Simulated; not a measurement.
### Li2Sc (built on the sites of a database entry of ScCu2): the cell at rest

The structure is tetragonal, space group I4/mmm (No. 139). Conventional cell: a = 3.408 Å, b = 3.408 Å, c = 10.284 Å, α = 90.00°, β = 90.00°, γ = 90.00°. Nearest to Sc lie 10 Li at 3.06 to 3.25 Å and 4 Sc at 3.41 Å. Li has 4 Li at 2.77 Å and 5 Sc at 3.06 to 3.25 Å nearest. Farther neighbours are not listed.

```
Sc Li
1.0
    -1.70412    1.70412    5.14178
     1.70412   -1.70412    5.14178
     1.70412    1.70412   -5.14178
Sc Li
1 2
Direct
  0.00000 0.00000 0.00000
  0.68389 0.68389 0.00000
  0.31611 0.31611 0.00000
```

| Quantity | Value |
| --- | --- |
| method | DFT PBEsol, scalar-relativistic, plane waves, PAW |
| program | unnamed code |
| settings of one run | cutoff 420 eV, 20×20×20 k-mesh, Methfessel-Paxton occupations, smearing width 0.2 eV |
| cost | 4 runs, 71 s in all on 8 threads of Arm Neoverse N1, shared host (the runs of this entry) |
| notes | The structure was built from a prototype and need not be the compound’s stable phase. The runs are without spin polarisation, although the cell has an odd electron count. The starting cell was built on a prototype and not taken from a measurement, so the phase need not exist. |
| space group after relaxation (within 0.01 Å) | I4/mmm |
| lattice constant a | 3.408 Å |
| lattice constant b | 3.408 Å |
| lattice constant c | 10.284 Å |
| volume per atom | 19.9 Å³ |

The largest force component left is 0.26 meV/Å and the pressure is 0.000 GPa, within the tolerances set. The cell now holds 19.91 Å³/atom. The relaxation keeps the symmetry of its start, so it says nothing on stability against lower symmetry.

[Logs are printed without paths, hosts, clocks, repeated set-up lines and the standing remarks that a program may print on its own settings, such as how far it seeks lower states.]

[Hosts, paths, dates, database ids (printed as entryN), source tags and the programs' standing remarks are cut or masked in the printed files.]
